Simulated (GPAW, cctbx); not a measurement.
# AlAs under hydrostatic strain (PBE): the 111 structure factor

Question: how do the X-ray and electron structure factors of 111 follow the lattice constant, and does the bonding part keep its size?

AlAs (F-43m, 8 atoms in the cube) is run at 7 fixed lattice constants; settings at the smallest: PBE, 600 eV, 7×7×7 k-points, Fermi–Dirac width 0.02 eV. All densities: GPAW, PBE, all-electron density rebuilt from PAW, static atoms, no spin–orbit coupling; “free” means superposed spherical PBE atoms. F and V are absolute values.

| a (Å) | d (Å) | F free (e) | F crystal (e) | ΔF (e) | V free (V) | V crystal (V) | Δρ at the bond midpoint (e/Å³) |
| --- | --- | --- | --- | --- | --- | --- | --- |
| 5.5008 | 3.1759 | 118.83 | 119.79 | +0.96 | 6.519 | 6.264 | +0.15 |
| 5.5868 | 3.2255 | 119.29 | 120.22 | +0.93 | 6.294 | 6.052 | +0.15 |
| 5.7300 | 3.3082 | 120.03 | 120.91 | +0.88 | 5.940 | 5.720 | +0.14 |
| 5.8045 | 3.3512 | 120.40 | 121.25 | +0.86 | 5.766 | 5.556 | +0.13 |
| 5.8790 | 3.3942 | 120.76 | 121.59 | +0.83 | 5.599 | 5.399 | +0.13 |
| 5.9592 | 3.4405 | 121.14 | 121.95 | +0.81 | 5.426 | 5.237 | +0.12 |

**Problem.** Fit |V(111)| of the crystal against a and predict it at a = 5.6612 Å.

Take x = a − 5.7. Least squares by hand for |V| = A + B·x, n = 6: Σx = 0.26030, Σy = 34.2280, Σx² = 0.163541, Σxy = 1.1432. B = (nΣxy − ΣxΣy)/(nΣx² − (Σx)²) = -2.2447, A = (Σy − BΣx)/n = 5.8020. Residuals: +0.015, -0.004, -0.015, -0.011, -0.001, +0.017 V.

At x = -0.0388 the line gives 5.889 V.

A parabola through the same points has an x² coefficient of +0.5849 (r.m.s. residual 0.000, against 0.012 for the line) and gives 5.877 V.

The withheld run gives 5.876 V: the line misses by +0.013 and the parabola by +0.001 V, on a range of 1.027 V across the series. Its full row: a (Å) 5.6612, d (Å) 3.2685, F free (e) 119.68, F crystal (e) 120.58, ΔF (e) +0.91, V free (V) 6.107, V crystal (V) 5.876, Δρ at the bond midpoint (e/Å³) +0.14.

|V| falls by 0.129 V, or 2.2 %, for each per cent of expansion. The bonding part ΔF goes from +0.96 e at the smallest cell to +0.81 e at the largest, so it shrinks as the cell expands. In V it is worth -3.9 to -3.5 %.

Wall times in the study that this comes from, which may hold more runs than are used here (AlAs), all on 1 thread of Intel Xeon at 2.80GHz (Skylake/Cascade Lake), shared host:

| program | run | level | atoms | k-mesh | cutoff | runs | wall time |
| --- | --- | --- | --- | --- | --- | --- | --- |
| GPAW | SCF and density | PBE | 2 | 7×7×7 | 600 eV | 7 | 11 to 18 s each |
| cctbx | structure factors | – | – | – | – | 7 | 0.58 to 1.2 s each |

Each time is that of one step. Some steps read the files of earlier runs, which need not all be listed here.
